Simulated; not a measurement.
# AgBr (model cell, started as NiAs type): phonon inputs changed, part 2 of 2

Aim: a phonon run on AgBr (model cell, started as NiAs type) at the usual settings, then tests of other inputs against it.

DFT PBE, scalar-relativistic, plane waves, PAW.

So far. Step 2 (Zone-centre response): Before it was imposed, the acoustic sum rule was missed by 8.3e-5 eV/Å² and the charge sum rule by 0.0078 e. Small misses are needed for a sound result but don't prove that mesh and cutoff are converged. The lowest optical mode is real, 41.0 cm⁻¹.

The structure was built from a prototype and need not be the compound's stable phase.

## (3) The dispersion

The mesh has a single point along some directions, so zone-edge points there are not solved. Linear response on a 2×2×1 q mesh gives force constants as far as a supercell of that size would, and the tensors from the zone-centre run are typed in so that the long-range dipole term is interpolated apart.

Contents of input.yaml:

```yaml
crystal:
  lattice:
    - [4.2672195543, 0.0, 0.0]
    - [-2.1336097772, 3.6955205375, 0.0]
    - [0.0, 0.0, 6.3603136227]
  atoms:
    - { symbol: Ag, position: [0.0, 0.0, 0.0] }
    - { symbol: Ag, position: [0.0, 0.0, 0.5] }
    - { symbol: Br, position: [0.3333333333, 0.6666666667, 0.25] }
    - { symbol: Br, position: [0.6666666667, 0.3333333333, 0.75] }
kpoints:
  mp_grid: { grid: [6, 6, 4] }
hamiltonian:
  xc: pbe
scf:
  occupations: { method: fixed }
output:
  eigenvalues: true
phonons:
  method: dfpt
  qmesh: [2, 2, 1]
  temperatures: { t_max: 1000, t_step: 50 }
  qpath:
    path:
      - [[0.0, 0.0, 0.0], [0.5, 0.0, 0.0], [0.33333333, 0.33333333, 0.0], [0.0, 0.0, 0.0], [0.0, 0.0, 0.5], [0.5, 0.0, 0.5], [0.33333333, 0.33333333, 0.5], [0.0, 0.0, 0.5]]
      - [[0.5, 0.0, 0.5], [0.5, 0.0, 0.0]]
      - [[0.33333333, 0.33333333, 0.5], [0.33333333, 0.33333333, 0.0]]
    npoints: 10
  non_analytic_term:
    high_frequency_dielectric_tensor: [[5.9873, 0.0, 0.0], [0.0, 5.9873, 0.0], [0.0, 0.0, 5.8506]]
    born_effective_charges:
      - { species: Ag, tensor: [[1.5598, 0.0, 0.0], [0.0, 1.5598, 0.0], [0.0, 0.0, 1.4492]] }
      - { species: Ag, tensor: [[1.5598, 0.0, 0.0], [0.0, 1.5598, 0.0], [0.0, 0.0, 1.4492]] }
      - { species: Br, tensor: [[-1.5598, 0.0, 0.0], [0.0, -1.5598, 0.0], [0.0, 0.0, -1.4492]] }
      - { species: Br, tensor: [[-1.5598, 0.0, 0.0], [0.0, -1.5598, 0.0], [0.0, 0.0, -1.4492]] }
    source: "zone-centre run at this cell"
```

Run with:

```sh
$ dft run input.yaml --threads 4 --pin off --max-ram 7168MiB --backend cpu --events-out ev --progress --plain --runs-dir out
```

Numbers of over 12 decimals in the logs are rounded to 6 here.

Log:

```text
Warning: phonons: the dynamical matrix that this run interpolates holds no multipole term above the dipole-dipole one, and a site of this crystal is no centre of inversion, so its interpolated transverse optical and acoustic branches and sound speeds can stay off near Gamma, and the density of states and the thermodynamics with them. What a run solves at a wave vector of phonons.qpoints, Gamma apart, where the deck admits one, is free of this, and under fd what a larger phonons.supercell samples
[...]
Crystal: 4 atoms, lattice volume = 100.300 Å³
Basis set: ecut = 420 eV, 1959 PW (Γ), exchange–correlation on 60×60×96 points (8 copies of the dense FFT grid, shifted against one another)
Bands: 32, of which v1, the nominal top of the filled ones, is band 26 counted from 1 (25 counted from 0)
Symmetry: 24 space group operations
k-points: 21 of 144
[...]
SCF iter   1: F=—  HF=-20748.734399 eV  |F-HF|=—  |Δ(HF+E_count)|=         —  Δρ=9.91e-4  dr2=7.76e-4  ethr=1.77e-3  ⟨swp⟩=4.9  Hψ=2222  notcnv=0  defer=83
[...]
SCF iter  10: F=-20748.736076 eV  HF=-20748.736076 eV  |F-HF|=7.28e-12  |Δ(HF+E_count)|=  2.55e-11  Δρ=1.96e-8  dr2=2.97e-13  ethr=1.00e-12  ⟨swp⟩=12.7  Hψ=4255  notcnv=0
SCF 1 converged in 10 iterations: F = -20748.736076 eV  dr2 = 2.97e-13
[...]
NSCF: frozen V_eff on 21 k-points
[...]
DFPT response loops at q = (0, 0, 0) (fractional): preconditioner auto → Resta (q_TF=auto, 2.445 Å⁻¹)  ε∞=9.9 (no band partly filled); β = 1.00, the filter's whole step (`scf.mixing.beta` (0.50) is not read by the response loops at its default; to damp them type it under 1.00, their step now; it binds the ground state too); Broyden in place of MSR1
[...]
SCF converged after 10 iterations
Free energy (F): -20748.736076 eV
[...]
Internal energy: -20748.736076 eV  (E = F + TS)
E sigma→0 (E₀):  -20748.736076 eV
Fermi energy:    7.157056 eV
[...]
--- Band table (eV; the first three rows and the last of 21) ---
  k-point 0: bands = [... 22 lower, 5.8014, 5.8406, 7.1391, 7.1391, 7.7658, 10.7495, 14.1209, 14.1209, ... 2 higher]
  k-point 1: bands = [... 22 lower, 5.9031, 5.9031, 6.9863, 6.9863, 8.6244, 10.6274, 14.1665, 14.2561, ... 2 higher]
  k-point 2: bands = [... 22 lower, 6.5466, 6.5466, 6.5466, 6.5466, 9.8762, 9.8762, 14.7424, 14.7424, ... 2 higher]
  k-point 20: bands = [... 22 lower, 5.2592, 5.2592, 7.0788, 7.0788, 11.2871, 11.2871, 12.6888, 12.6888, ... 2 higher]
--- Phonons (Γ-DFPT): 4 representative perturbations + reference (Σ response iterations 12) ---
  ASR residual: 4.984e-5 → 0.000e0 eV/Å²; symmetrization residual: 1.912e-6 eV/Å²
  ASR residual per site (eV/Å²): 4.98e-5 4.98e-5 1.53e-5 1.53e-5
[...]
--- Phonons (arbitrary-q DFPT): 2 irreducible q on the 2×2×1 mesh ---
  q = [0.0000, 0.0000, 0.0000] (star 1, of the zone-centre solve; hermiticity 1.75e-6, symmetrization 2.87e-10): -0.00 -0.00 -0.00 40.98 43.47 43.47 56.74 56.74 74.80 74.80 79.74 118.09
  q = [0.0000, -0.5000, 0.0000] (star 3, 6 solved perturbations in 258 linear systems a pass and spin channel, the states on 47 of 144 k-point pairs; hermiticity 5.68e-6, symmetrization 4.66e-10): 28.68 29.29 33.06 42.14 45.30 49.26 54.89 87.28 99.87 100.78 115.52 119.74
  sum rule: each row above includes the acoustic sum rule's correction from the zone centre's row sums; it moved no ω² by more than (0.35 cm⁻¹)²
  mesh force constants: q→R imaginary residual 2.04e-17; ASR residual 4.984e-5 → 0.000e0 eV/Å²; symmetrization residual 2.665e-15 eV/Å²
  interpolated dispersion: 94 rows × 12 modes
  density of states and harmonic sums: on the 18×18×10 q-mesh, interpolated from the force constants of a 2×2×1 supercell (with the dipole–dipole term of supplied tensors)
  largest difference from the sums on the solved wave vectors: F 1.49e-1 eV, S 2.05e-4 and C_V 5.53e-5 eV/K
  zero-point energy: 0.049113 eV/cell   skipped modes (ω ≤ 0): 26, of them read as no rigid motion or as one in doubt: 23 (1.068e-1 modes/cell left out, lowest -30.01 cm⁻¹)   left out of the sums: 8.98e-3 of the cell's modes: C_V's classical limit lies that fraction below 3 k_B per atom; for a crystal, a wire or a layer, F and S can be off by more, and a phonons.interpolated_qmesh denser along its periods is the remedy for the sampling
```

It took 1.8 min on 4 threads of Arm Neoverse N1, shared host; peak memory 0.74 GiB.

Numbers from this step:

| Item | Value |
| --- | --- |
| sum-rule residual before enforcement | 4.98e-5 eV/Å² |
| lowest mode on the q mesh (acoustic modes at Γ apart) | 28.68 cm⁻¹ |
| highest frequency at a solved wavevector (no LO-TO term at Γ) | 119.7 cm⁻¹ |

Frequencies (cm⁻¹) solved at each irreducible wavevector; negative means imaginary. Frequencies by wavevector, by row:

```csv
q in reciprocal lattice units,star,mode 1,mode 2,mode 3,mode 4,mode 10,mode 11,mode 12
0 0 0,1,0,0,0,41,74.8,79.7,118.1
0 -0.5 0,3,28.7,29.3,33.1,42.1,100.8,115.5,119.7
```

Symmetry leaves 2 wavevectors to solve. The lowest mode among them, the acoustic zeros apart, lies at q = (0, -0.5, 0) and is real, 28.7 cm⁻¹.

## (4) Test: the unrelaxed cell

The change under test: the unrelaxed cell. Away from rest the second derivatives are not those of a minimum. Against the base run the input also has its own field response in place of the typed tensors and a cap on SCF iterations.

Contents of input.yaml:

```yaml
crystal:
  lattice:
    - [4.26626, 0.0, 0.0]
    - [-2.13313, 3.69469, 0.0]
    - [0.0, 0.0, 6.82601]
  atoms:
    - { symbol: Ag, position: [0.0, 0.0, 0.0] }
    - { symbol: Ag, position: [0.0, 0.0, 0.5] }
    - { symbol: Br, position: [0.333333, 0.666667, 0.25] }
    - { symbol: Br, position: [0.666667, 0.333333, 0.75] }
kpoints:
  mp_grid: { grid: [6, 6, 4] }
hamiltonian:
  xc: pbe
scf:
  occupations: { method: fixed }
  max_iter: 60
output:
  eigenvalues: true
phonons:
  method: dfpt
  dielectric: true
  rigid_motions: translations
  qmesh: [2, 2, 1]
  temperatures: { t_max: 1000, t_step: 50 }
  qpath:
    path:
      - [[0.0, 0.0, 0.0], [0.5, 0.0, 0.0], [0.33333333, 0.33333333, 0.0], [0.0, 0.0, 0.0], [0.0, 0.0, 0.5], [0.5, 0.0, 0.5], [0.33333333, 0.33333333, 0.5], [0.0, 0.0, 0.5]]
      - [[0.5, 0.0, 0.5], [0.5, 0.0, 0.0]]
      - [[0.33333333, 0.33333333, 0.5], [0.33333333, 0.33333333, 0.0]]
    npoints: 10
```

Log:

```text
Warning: the atoms were moved onto the symmetric positions of the space group found under crystal.symmetry.tolerance 1.0e-5 (fractional; no operation is sought that the atoms, as they stand in a round, miss by more than twice it, and no atom is moved by as much as it), and the run uses the moved positions. Before a round's move an operation carried an atom to 4.27e-6 Å from where it should land, the largest such dist [...]
[...]
Crystal: 4 atoms, lattice volume = 107.595 Å³
Basis set: ecut = 420 eV, 2069 PW (Γ), exchange–correlation on 60×60×96 points (8 copies of the dense FFT grid, shifted against one another)
Bands: 32, of which v1, the nominal top of the filled ones, is band 26 counted from 1 (25 counted from 0)
Symmetry: 24 space group operations
k-points: 47 of 144 (irreducible under 2 space group operations, time reversal used)
[...]
SCF iter   1: F=—  HF=-20748.669491 eV  |F-HF|=—  |Δ(HF+E_count)|=         —  Δρ=8.37e-4  dr2=7.44e-4  ethr=1.77e-3  ⟨swp⟩=5.0  Hψ=4874  notcnv=0  defer=186
[...]
SCF iter   9: F=-20748.671175 eV  HF=-20748.671175 eV  |F-HF|=7.28e-12  |Δ(HF+E_count)|=  2.26e-10  Δρ=1.51e-7  dr2=2.70e-11  ethr=1.00e-12  ⟨swp⟩=13.9  Hψ=11041  notcnv=0
SCF 1 converged in 9 iterations: F = -20748.671175 eV  dr2 = 2.70e-11
[...]
Bands: 27, of which v1, the nominal top of the filled ones, is band 26 counted from 1 (25 counted from 0)
k-points: 90 of 600 (irreducible under 8 space group operations)
[...]
Eigensolver: Dense (90 Hₖ)
SCF iter   1: F=—  HF=-20748.649246 eV  |F-HF|=—  |Δ(HF+E_count)|=         —  Δρ=2.82e-4  dr2=1.25e-5  ethr=1.00e-1
[...]
SCF iter   4: F=-20748.649275 eV  HF=-20748.649275 eV  |F-HF|=3.80e-8  |Δ(HF+E_count)|=   7.86e-9  Δρ=4.97e-6  dr2=2.85e-8  ethr=7.89e-10
SCF 1 converged in 4 iterations: F = -20748.649275 eV  dr2 = 2.85e-8
[...]
SCF converged after 9 iterations
Free energy (F): -20748.671175 eV
[...]
Internal energy: -20748.671175 eV  (E = F + TS)
E sigma→0 (E₀):  -20748.671175 eV
Fermi energy:    6.121807 eV
[...]
--- Band table (eV; the first three rows and the last of 47) ---
  k-point 0: bands = [... 22 lower, 4.7073, 4.7466, 6.1177, 6.1177, 6.7799, 10.0465, 12.4333, 13.5042, ... 2 higher]
  k-point 1: bands = [... 22 lower, 5.0368, 5.0368, 5.9779, 5.9779, 7.5497, 9.7363, 12.6508, 13.6280, ... 2 higher]
  k-point 2: bands = [... 22 lower, 5.5858, 5.5858, 5.5858, 5.5858, 8.7883, 8.7883, 13.5330, 13.5330, ... 2 higher]
  k-point 46: bands = [... 22 lower, 4.3643, 5.0964, 5.2835, 5.9382, 9.4641, 10.0993, 11.8407, 12.9823, ... 2 higher]
[...]
ASR residual: 1.070e-4 → 0.000e0 eV/Å²; symmetrization residual: 1.143e-5 eV/Å²
  ASR residual per site (eV/Å²): 1.07e-4 1.07e-4 7.86e-6 7.86e-6
[...]
ε∞ (high-frequency dielectric tensor):
        5.613772     0.000000     0.000000
       -0.000000     5.613772     0.000000
        0.000000     0.000000     5.688880
  ε⁰ (static dielectric tensor: ions relaxed, cell fixed):
       26.623230    -0.000000    -0.000000
       -0.000000    26.623230    -0.000000
       -0.000000    -0.000000   131.361302
  ε⁰ − ε∞ (ionic part):
       21.009457    -0.000000    -0.000000
       -0.000000    21.009457    -0.000000
       -0.000000    -0.000000   125.672422
[...]
Born effective charges Z* (e; rows j = field, columns β = displacement):
    site 0:
         1.54662   -0.00000   -0.00000
        -0.00000    1.54662    0.00000
        -0.00000    0.00000    1.56133
    site 1:
         1.54662   -0.00000    0.00000
        -0.00000    1.54662   -0.00000
         0.00000    0.00000    1.56133
    site 2:
        -1.54662   -0.00000    0.00000
         0.00000   -1.54662    0.00000
         0.00000   -0.00000   -1.56133
    site 3:
        -1.54662    0.00000    0.00000
         0.00000   -1.54662    0.00000
         0.00000   -0.00000   -1.56133
  Z* charge neutrality: 3.969e-3 e pre-enforcement
  solved inside a basis spanned on kpoints, on 10×10×6 k-points, its susceptibility summed on 14×14×8: ε∞ is read to err by 1.8e-2, Z* by 2.2e-2 e (field_mesh: kpoints solves on kpoints); Z* is corrected for what the basis lacks
  optical modes at Γ without the LO–TO term, one row a degenerate level:
      ω (cm⁻¹)  modes    IR ((D/Å)²/amu)
         19.66      1             2.4505
         26.75      2             0.0000
         28.11      2             0.0000
         47.63      2             4.8090
         66.31      1             0.0000
        103.54      1             0.0000
  optical modes at Γ + LO–TO along q̂ = [1.0000, 0.0000, 0.0000]:
      ω (cm⁻¹)  modes    IR ((D/Å)²/amu)
         19.66      1             2.4505
         26.75      2             0.0000
         28.11      2             0.0000
         47.63      1             2.4045
         66.31      1             0.0000
        103.54      1             0.0000
        103.73      1             2.4045
  optical modes at Γ + LO–TO along q̂ = [0.0000, 1.0000, 0.0000]:
      ω (cm⁻¹)  modes    IR ((D/Å)²/amu)
         19.66      1             2.4505
         26.75      2             0.0000
         28.11      2             0.0000
         47.63      1             2.4045
         66.31      1             0.0000
        103.54      1             0.0000
        103.73      1             2.4045
  optical modes at Γ + LO–TO along q̂ = [0.0000, 0.0000, 1.0000]:
      ω (cm⁻¹)  modes    IR ((D/Å)²/amu)
         26.75      2             0.0000
         28.11      2             0.0000
         47.63      2             4.8090
         66.31      1             0.0000
         94.47      1             2.4505
        103.54      1             0.0000
--- Phonons (arbitrary-q DFPT): 2 irreducible q on the 2×2×1 mesh ---
[...]
interpolated dispersion: 94 rows × 12 modes
[...]
```

It took 4.3 min on 4 threads; peak memory 1.1 GiB; 11 min of CPU time.

The run finished. A setting was moved off its sound value on purpose, so it serves as a test and not as the result.

The fault put into the input: phonons at the unrelaxed input cell.

## (5) Test: symmetry off

The change under test: symmetry off. The result should not change, only the cost. Against the base run the input also has no typed dielectric and Born tensors and no q mesh.

Contents of input.yaml:

```yaml
crystal:
  lattice:
    - [4.2672195543, 0.0, 0.0]
    - [-2.1336097772, 3.6955205375, 0.0]
    - [0.0, 0.0, 6.3603136227]
  atoms:
    - { symbol: Ag, position: [0.0, 0.0, 0.0] }
    - { symbol: Ag, position: [0.0, 0.0, 0.5] }
    - { symbol: Br, position: [0.3333333333, 0.6666666667, 0.25] }
    - { symbol: Br, position: [0.6666666667, 0.3333333333, 0.75] }
  symmetry: { detect: false }
kpoints:
  mp_grid: { grid: [6, 6, 4] }
hamiltonian:
  xc: pbe
scf:
  occupations: { method: fixed }
output:
  eigenvalues: true
phonons:
  method: dfpt
```

Log:

```text
[...]
Crystal: 4 atoms, lattice volume = 100.300 Å³
Basis set: ecut = 420 eV, 1959 PW (Γ), exchange–correlation on 60×60×90 points (8 copies of the dense FFT grid, shifted against one another)
Bands: 32, of which v1, the nominal top of the filled ones, is band 26 counted from 1 (25 counted from 0)
Symmetry: 1 space group operations
k-points: 76 of 144 (time reversal used)
[...]
SCF iter   1: F=—  HF=-20748.734462 eV  |F-HF|=—  |Δ(HF+E_count)|=         —  Δρ=9.91e-4  dr2=7.74e-4  ethr=1.77e-3  ⟨swp⟩=5.0  Hψ=8087  notcnv=0  defer=301
[...]
SCF iter   9: F=-20748.736076 eV  HF=-20748.736076 eV  |F-HF|=7.28e-12  |Δ(HF+E_count)|=  6.04e-10  Δρ=2.21e-7  dr2=4.44e-11  ethr=1.00e-12  ⟨swp⟩=13.6  Hψ=17175  notcnv=0
SCF 1 converged in 9 iterations: F = -20748.736076 eV  dr2 = 4.44e-11
[...]
SCF converged after 9 iterations
Free energy (F): -20748.736076 eV
[...]
Internal energy: -20748.736076 eV  (E = F + TS)
E sigma→0 (E₀):  -20748.736076 eV
Fermi energy:    7.157055 eV
[...]
--- Band table (eV; the first three rows and the last of 76) ---
  k-point 0: bands = [... 22 lower, 5.8014, 5.8406, 7.1391, 7.1391, 7.7658, 10.7495, 14.1209, 14.1209, ... 2 higher]
  k-point 1: bands = [... 22 lower, 5.9031, 5.9031, 6.9863, 6.9863, 8.6244, 10.6274, 14.1665, 14.2561, ... 2 higher]
  k-point 2: bands = [... 22 lower, 6.5466, 6.5466, 6.5466, 6.5466, 9.8762, 9.8762, 14.7424, 14.7424, ... 2 higher]
  k-point 75: bands = [... 22 lower, 6.1988, 6.1988, 6.2578, 6.2578, 10.1901, 10.1901, 14.5437, 14.5437, ... 2 higher]
[...]
k mesh reduced under 1 symmetry operation, with k and −k counted as one. Each operation leaves every solved perturbation unchanged. A smaller set is not used because the run's symmetry group and k mesh have no further operation
  ASR residual: 1.404e-4 → 0.000e0 eV/Å²; symmetrization residual: 5.751e-6 eV/Å²
  ASR residual per site (eV/Å²): 1.40e-4 2.17e-5 8.61e-5 8.10e-5
[...]
non-analytic LO–TO correction: not included (Born effective charges unavailable; polar crystals: no LO–TO splitting at Γ)
```

It took 2.8 min on 4 threads; peak memory 0.96 GiB.

Numbers from this step:

```
sum-rule residual before enforcement : 1.40e-4 eV/Å²
```

Without the LO-TO term. Patterns of degenerate modes are one choice out of their space. The modes at Γ (shares of kinetic energy by element, %):

```csv
mode,frequency (cm⁻¹),symmetry,Ag %,Br %
1,0.0,acoustic,57,43
2,0.0,acoustic,57,43
3,0.0,acoustic,57,43
4,41.0,A2u,43,57
5,43.5,E2u,100,0
6,43.5,E2u,100,0
7,56.7,E2g,0,100
8,56.7,E2g,0,100
9,74.8,E1u,43,57
10,74.8,E1u,43,57
11,79.7,B2u,100,0
12,118.1,B1g,0,100
```

With symmetry off the modes at Γ move by less than 0.1 cm⁻¹.

## (6) Summary of results

```yaml
highest_optical_mode_at_the_zone_centre_no_lo_to_term_base: 118 cm⁻¹
lowest_optical_zone_centre_mode_base: 41.0 cm⁻¹
highest_optical_mode_at_the_zone_centre_no_lo_to_term_symmetry_off: 118 cm⁻¹
lowest_optical_zone_centre_mode_symmetry_off: 41.0 cm⁻¹
```

Of the tests that ran, the largest move (28.6 cm⁻¹) comes with the unrelaxed cell. With the unrelaxed cell the modes on the same q mesh, paired by rank, move by up to 28.6 cm⁻¹, and the result is not to be trusted. With symmetry off the modes at Γ move by less than 0.1 cm⁻¹. With the field response the log warns that the k mesh is coarse for the force constants too, so the frequencies may not be converged. The q mesh is too sparse to interpolate, so only the solved wavevectors are given. The program warns that the interpolation holds no quadrupole term, so branches close to Γ can be off in this crystal. The starting cell was built on a prototype and not taken from a measurement, so the phase need not exist. These are harmonic frequencies at zero temperature: anharmonic shifts, linewidths and thermal expansion are left out.

[Logs are printed without paths, hosts, clocks, repeated set-up lines and the standing remarks that a program may print on its own settings, such as how far it seeks lower states.]

[Hosts, paths, dates, database ids (printed as entryN), source tags and the programs' standing remarks are cut or masked in the printed files.]
